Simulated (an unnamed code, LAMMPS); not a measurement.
# Molecular dynamics of glassy CaAl2Si2O8 (130 atoms), part 2 of 3

Aim: follow glassy CaAl2Si2O8 (130 atoms) for a short time with forces from DFT, then look at structure and electrons in the last frame.

unnamed code; Kohn-Sham DFT, RPBE, PAW (set soft_2), plane waves.

The cell: 20 Al, 10 Ca, 80 O and 20 Si. The quench rate of 10 K/ps is many orders above laboratory rates. The starting topology of bonds comes from the classical model. The Brillouin zone is sampled at Γ only, in a cell whose shortest periodic width is 12 Å.

So far. Step 3 (Single point at the start): Neighbours are counted within 2.19 Å (O-Al), 2.12 Å (O-Si), 2.93 Å (O-Ca).

### 4. Dynamics at 600 K

Without a thermostat the total energy must stay constant, which tests forces and time step. The time step is 1.0 fs.

File input.yaml:

```yaml
crystal:
  lattice:
    - [11.9487, 0.0, 0.0]
    - [0.0, 11.9487, 0.0]
    - [0.0, 0.0, 11.9487]
  atoms:
    [... the 130 atom lines of step 3 ...]
kpoints:
  mp_grid: { grid: [1, 1, 1] }
hamiltonian:
  xc: rpbe
scf:
  occupations: { method: fixed }
output:
  forces: true
md:
  timestep: 1.0
  n_steps: 164
  ensemble: nve
  temperature: 600
  initial_velocities: maxwell_boltzmann
  seed: 5517
```

The run is started by

```console
$ dft run input.yaml --threads 4 --pin off --max-ram 8192MiB --backend cpu --events-out ev --progress --plain --runs-dir out
```

Numbers of over 12 decimals in the logs are rounded to 6 here.

What it wrote:

```text
Warning: md: disabling space-group detection — thermal motion breaks the input geometry's symmetry, so no spatial operation reduces the k-mesh or symmetrises the density; time reversal is kept, so that k and −k are solved as one point where they differ and the mesh holds both, and exact exchange and, on two spinor components, a DFT+U term hold to it where the run has them: [...]
[...]
Crystal: 130 atoms, lattice volume = 1705.933 Å³
Basis set: ecut = 420 eV, 33371 PW (Γ), exchange–correlation on 160×160×160 points (8 copies of the dense FFT grid, shifted against one another)
Bands: 490, of which v1, the nominal top of the filled ones, is band 360 counted from 1 (359 counted from 0)
Symmetry: 1 space group operations
k-points: 1
[...]
SCF iter   1: F=—  HF=-87492.316954 eV  |F-HF|=—  |Δ(HF+E_count)|=         —  Δρ=4.41e-3  dr2=3.78e-1  ethr=1.77e-3  ⟨swp⟩=6.0  Hψ=1633  notcnv=0  defer=128
[...]
SCF iter   9: F=-87492.285531 eV  HF=-87492.285531 eV  |F-HF|=4.13e-8  |Δ(HF+E_count)|=   5.97e-7  Δρ=2.12e-6  dr2=7.20e-8  ethr=1.39e-11  ⟨swp⟩=3.0  Hψ=1551  notcnv=0
SCF 1 converged in 9 iterations: F = -87492.285531 eV  dr2 = 7.20e-8
[...]
md step     0: t =     0.00 fs  T =   600.0 K  F+E_penalty+E_count = -87492.28553059 eV  E_kin = 10.004724 eV  conserved = -87482.28080667 eV  (9 SCF iters)
[... from here on, the SCF cycles and remarks between the steps are left out ...]
md step     1: t =     1.00 fs  T =   603.8 K  F+E_penalty+E_count = -87492.34748926 eV  E_kin = 10.067725 eV  conserved = -87482.27976445 eV  (9 SCF iters)
md step     2: t =     2.00 fs  T =   608.8 K  F+E_penalty+E_count = -87492.43061683 eV  E_kin = 10.152061 eV  conserved = -87482.27855541 eV  (9 SCF iters)
md step     3: t =     3.00 fs  T =   616.2 K  F+E_penalty+E_count = -87492.55229713 eV  E_kin = 10.274576 eV  conserved = -87482.27772146 eV  (9 SCF iters)
md step     4: t =     4.00 fs  T =   626.5 K  F+E_penalty+E_count = -87492.72410458 eV  E_kin = 10.446446 eV  conserved = -87482.27765820 eV  (9 SCF iters)
md step     5: t =     5.00 fs  T =   639.7 K  F+E_penalty+E_count = -87492.94584089 eV  E_kin = 10.667373 eV  conserved = -87482.27846795 eV  (4 SCF iters)
md step     6: t =     6.00 fs  T =   655.1 K  F+E_penalty+E_count = -87493.20389480 eV  E_kin = 10.923941 eV  conserved = -87482.27995337 eV  (4 SCF iters)
md step     7: t =     7.00 fs  T =   671.2 K  F+E_penalty+E_count = -87493.47407068 eV  E_kin = 11.192330 eV  conserved = -87482.28174026 eV  (4 SCF iters)
md step     8: t =     8.00 fs  T =   686.3 K  F+E_penalty+E_count = -87493.72714982 eV  E_kin = 11.443705 eV  conserved = -87482.28344465 eV  (3 SCF iters)
md step     9: t =     9.00 fs  T =   698.7 K  F+E_penalty+E_count = -87493.93482330 eV  E_kin = 11.650048 eV  conserved = -87482.28477542 eV  (3 SCF iters)
md step    10: t =    10.00 fs  T =   707.0 K  F+E_penalty+E_count = -87494.07423226 eV  E_kin = 11.788653 eV  conserved = -87482.28557890 eV  (9 SCF iters)
md step    11: t =    11.00 fs  T =   710.3 K  F+E_penalty+E_count = -87494.13046395 eV  E_kin = 11.844638 eV  conserved = -87482.28582565 eV  (4 SCF iters)
md step    12: t =    12.00 fs  T =   708.4 K  F+E_penalty+E_count = -87494.09722802 eV  E_kin = 11.811668 eV  conserved = -87482.28556006 eV  (4 SCF iters)
md step    13: t =    13.00 fs  T =   701.2 K  F+E_penalty+E_count = -87493.97634743 eV  E_kin = 11.691497 eV  conserved = -87482.28485034 eV  (4 SCF iters)
md step    14: t =    14.00 fs  T =   689.3 K  F+E_penalty+E_count = -87493.77681107 eV  E_kin = 11.493061 eV  conserved = -87482.28374962 eV  (3 SCF iters)
md step    15: t =    15.00 fs  T =   673.6 K  F+E_penalty+E_count = -87493.51392050 eV  E_kin = 11.231619 eV  conserved = -87482.28230164 eV  (3 SCF iters)
md step    16: t =    16.00 fs  T =   655.4 K  F+E_penalty+E_count = -87493.20856085 eV  E_kin = 10.927987 eV  conserved = -87482.28057373 eV  (4 SCF iters)
md step    17: t =    17.00 fs  T =   636.1 K  F+E_penalty+E_count = -87492.88599899 eV  E_kin = 10.607286 eV  conserved = -87482.27871327 eV  (3 SCF iters)
md step    18: t =    18.00 fs  T =   617.5 K  F+E_penalty+E_count = -87492.57340728 eV  E_kin = 10.296429 eV  conserved = -87482.27697833 eV  (4 SCF iters)
md step    19: t =    19.00 fs  T =   600.9 K  F+E_penalty+E_count = -87492.29589028 eV  E_kin = 10.020212 eV  conserved = -87482.27567835 eV  (3 SCF iters)
md step    20: t =    20.00 fs  T =   587.5 K  F+E_penalty+E_count = -87492.07189389 eV  E_kin = 9.796850 eV  conserved = -87482.27504426 eV  (9 SCF iters)
md step    21: t =    21.00 fs  T =   577.8 K  F+E_penalty+E_count = -87491.90971086 eV  E_kin = 9.634578 eV  conserved = -87482.27513300 eV  (4 SCF iters)
md step    22: t =    22.00 fs  T =   571.6 K  F+E_penalty+E_count = -87491.80656004 eV  E_kin = 9.530749 eV  conserved = -87482.27581067 eV  (4 SCF iters)
md step    23: t =    23.00 fs  T =   568.2 K  F+E_penalty+E_count = -87491.75056112 eV  E_kin = 9.473744 eV  conserved = -87482.27681759 eV  (4 SCF iters)
[...]
md step   157: t =   157.00 fs  T =   626.7 K  F+E_penalty+E_count = -87492.72837428 eV  E_kin = 10.449773 eV  conserved = -87482.27860131 eV  (3 SCF iters)
md step   158: t =   158.00 fs  T =   616.1 K  F+E_penalty+E_count = -87492.55060727 eV  E_kin = 10.273333 eV  conserved = -87482.27727419 eV  (4 SCF iters)
md step   159: t =   159.00 fs  T =   607.8 K  F+E_penalty+E_count = -87492.41058973 eV  E_kin = 10.134220 eV  conserved = -87482.27636940 eV  (4 SCF iters)
md step   160: t =   160.00 fs  T =   602.6 K  F+E_penalty+E_count = -87492.32326308 eV  E_kin = 10.047260 eV  conserved = -87482.27600337 eV  (9 SCF iters)
md step   161: t =   161.00 fs  T =   600.9 K  F+E_penalty+E_count = -87492.29506987 eV  E_kin = 10.018903 eV  conserved = -87482.27616649 eV  (4 SCF iters)
md step   162: t =   162.00 fs  T =   602.5 K  F+E_penalty+E_count = -87492.32400005 eV  E_kin = 10.047240 eV  conserved = -87482.27675997 eV  (3 SCF iters)
md step   163: t =   163.00 fs  T =   607.1 K  F+E_penalty+E_count = -87492.40103417 eV  E_kin = 10.123381 eV  conserved = -87482.27765273 eV  (4 SCF iters)
md step   164: t =   164.00 fs  T =   613.7 K  F+E_penalty+E_count = -87492.51212857 eV  E_kin = 10.233400 eV  conserved = -87482.27872857 eV  (9 SCF iters)
SCF converged after 9 iterations
Free energy (F): -87492.512129 eV
[...]
Internal energy: -87492.512129 eV  (E = F + TS)
E sigma→0 (E₀):  -87492.512129 eV
Fermi energy:    4.555253 eV
[...]
--- Forces (eV/Å), atoms counted from 1 ---
  atom   1  Al     1.55924448    -1.10842380     0.28112266
  atom   2  Al     0.04617930     2.98034659     3.07949032
  atom   3  Al    -0.92720977    -2.58569049     0.36110104
  atom   4  Al    -0.61184208     0.26068610     2.09223276
  atom   5  Al    -2.63726099    -1.40662780    -0.48427637
  atom   6  Al    -2.33137224     1.36472730     1.04498272
  atom   7  Al    -0.85230514     1.39439161    -1.37534358
  atom   8  Al     1.75710956    -0.42675733     1.04841288
  atom   9  Al    -1.44975064     0.33455873    -0.42343536
  atom  10  Al     1.19160151     1.75324412     0.95482640
  atom  11  Al     3.19126961    -0.41042250    -2.53653990
  atom  12  Al     0.21800183     0.69004780    -1.62237044
  atom  13  Al     0.64970636    -0.48884880     0.70973865
  atom  14  Al     0.46064646    -0.29756617    -1.43011498
[...]
atom 129  Si    -0.28217358     1.19741253     1.43018787
  atom 130  Si    -0.91118546    -1.09516718     0.47988916
  max |Σ_I F_I| component: 4.57e-5 eV/Å
--- MD trajectory: 164 steps, t = 0.0 → 164.0 fs ---
  final state: T = 613.7 K   F+E_penalty+E_count = -87492.51212857 eV   E_kin = 10.233400 eV
  conserved energy: peak-to-peak 1.232e-2 eV (9.480e-5 eV/atom) over 164.0 fs
```

Elapsed: 39 min, on 4 threads of Arm Neoverse V1, shared host; peak memory 2.3 GiB; 2.6 h of CPU time.

The program notes that it switched symmetry off.

Rows from the run:

```csv
time (fs),T (K),potential (meV/atom),conserved (meV/atom)
0.0,600,0.0,0.00
11.0,710,-14.2,-0.04
22.0,572,3.7,0.04
33.0,549,6.6,0.04
44.0,645,-5.8,-0.01
55.0,609,-1.2,0.01
66.0,639,-4.9,0.01
77.0,650,-6.4,0.02
87.0,651,-6.6,0.00
98.0,600,0.0,0.03
109.0,549,6.6,0.02
120.0,651,-6.6,-0.03
131.0,574,3.4,0.05
142.0,577,2.9,0.02
153.0,664,-8.2,-0.02
164.0,614,-1.7,0.02
```

Mean square displacement from the first frame to the last: Al 0.084 Å², Ca 0.25 Å², O 0.13 Å², Si 0.063 Å².

Table of mean square displacement by time lag:

| time lag (fs) | Al (Å²) | Ca (Å²) | O (Å²) | Si (Å²) |
| --- | --- | --- | --- | --- |
| 1.0 | 6.0e-5 | 3.0e-5 | 9.5e-5 | 5.9e-5 |
| 4.0 | 9.5e-4 | 4.9e-4 | 0.00149 | 9.3e-4 |
| 7.0 | 0.00284 | 0.00149 | 0.00440 | 0.00272 |
| 14.0 | 0.0101 | 0.00585 | 0.0152 | 0.00916 |
| 17.0 | 0.0138 | 0.00853 | 0.0205 | 0.0122 |
| 21.0 | 0.0186 | 0.0128 | 0.0275 | 0.0159 |
| 24.0 | 0.0219 | 0.0164 | 0.0324 | 0.0184 |
| 28.0 | 0.0257 | 0.0218 | 0.0386 | 0.0212 |
| 34.0 | 0.0297 | 0.0309 | 0.0473 | 0.0247 |
| 38.0 | 0.0315 | 0.0374 | 0.0529 | 0.0270 |
| 41.0 | 0.0325 | 0.0425 | 0.0572 | 0.0287 |
| 44.0 | 0.0335 | 0.0477 | 0.0614 | 0.0306 |
| 48.0 | 0.0348 | 0.0547 | 0.0666 | 0.0331 |
| 55.0 | 0.0376 | 0.0670 | 0.0748 | 0.0375 |
| 58.0 | 0.0391 | 0.0723 | 0.0779 | 0.0393 |
| 61.0 | 0.0409 | 0.0775 | 0.0809 | 0.0410 |
| 65.0 | 0.0435 | 0.0844 | 0.0848 | 0.0433 |
| 68.0 | 0.0454 | 0.0895 | 0.0879 | 0.0450 |
| 75.0 | 0.0499 | 0.101 | 0.0956 | 0.0489 |
| 78.0 | 0.0515 | 0.106 | 0.0990 | 0.0504 |
| 82.0 | 0.0535 | 0.113 | 0.103 | 0.0521 |

Over the second half of 164 fs the temperature averages 609 K with swings of 39 K r.m.s. The conserved energy stays within 0.095 meV/atom, peak to peak. From first frame to last Ca has the largest mean square displacement, 0.25 Å² at the end; the farthest move is 0.93 Å. The run spans 0.16 ps, too short for its means to be equilibrium values.

### 5. Local order late in the run

The g(r) is a mean over the second half.

Density 2.71 g/cm³, 13.12 Å³ an atom.

Mean of 15 frames. g(r), total and by pair (bins of 0.2 Å):

| r (Å) | total | O-O | O-Al | O-Si | O-Ca | Al-Al | Al-Si |
| --- | --- | --- | --- | --- | --- | --- | --- |
| 1.50 | 0.45 | 0.00 | 0.02 | 2.36 | 0.00 | 0.00 | 0.00 |
| 1.70 | 3.07 | 0.00 | 6.43 | 9.71 | 0.00 | 0.00 | 0.00 |
| 1.90 | 0.80 | 0.00 | 3.92 | 0.33 | 0.00 | 0.00 | 0.00 |
| 2.10 | 0.11 | 0.00 | 0.22 | 0.00 | 0.70 | 0.00 | 0.00 |
| 2.30 | 0.34 | 0.02 | 0.00 | 0.00 | 3.52 | 0.00 | 0.00 |
| 2.50 | 0.53 | 0.95 | 0.02 | 0.02 | 1.77 | 0.00 | 0.00 |
| 2.70 | 1.41 | 3.23 | 0.14 | 0.05 | 1.24 | 0.85 | 0.11 |
| 2.90 | 1.19 | 2.27 | 0.27 | 0.08 | 0.97 | 1.89 | 1.25 |
| 3.10 | 1.17 | 1.33 | 0.52 | 0.34 | 0.62 | 3.53 | 3.90 |
| 3.30 | 0.95 | 0.86 | 0.74 | 0.65 | 0.66 | 1.98 | 2.75 |
| 3.50 | 0.92 | 0.69 | 1.35 | 1.12 | 0.56 | 0.65 | 0.27 |
| 3.70 | 0.99 | 0.67 | 1.38 | 1.34 | 0.89 | 0.63 | 0.39 |
| 3.90 | 0.94 | 0.55 | 1.23 | 1.55 | 0.94 | 0.40 | 0.59 |
| 4.10 | 1.06 | 0.65 | 1.29 | 1.79 | 0.95 | 0.87 | 0.85 |
| 4.30 | 1.10 | 0.64 | 1.78 | 1.57 | 0.90 | 0.67 | 1.02 |
| 4.50 | 1.06 | 0.78 | 1.31 | 1.28 | 1.33 | 0.83 | 0.81 |
| 4.70 | 1.03 | 1.15 | 0.83 | 0.78 | 1.46 | 1.38 | 0.87 |
| 4.90 | 0.99 | 1.31 | 0.56 | 0.65 | 1.36 | 0.62 | 1.18 |
| 5.10 | 1.00 | 1.48 | 0.50 | 0.57 | 1.12 | 0.49 | 1.14 |
| 5.30 | 1.01 | 1.34 | 0.77 | 0.60 | 0.95 | 1.27 | 1.09 |
| 5.50 | 0.98 | 1.16 | 0.95 | 0.83 | 0.78 | 0.70 | 1.10 |
| 5.70 | 0.99 | 0.95 | 0.99 | 1.08 | 0.86 | 1.07 | 1.35 |
| 5.90 | 1.02 | 0.90 | 1.13 | 1.17 | 0.79 | 1.08 | 1.33 |

(Part 2 of 3 ends here.)

[Logs are printed without paths, hosts, clocks, repeated set-up lines and the standing remarks that a program may print on its own settings, such as how far it seeks lower states.]

[Hosts, paths, dates, database ids (printed as entryN), source tags and the programs' standing remarks are cut or masked in the printed files.]
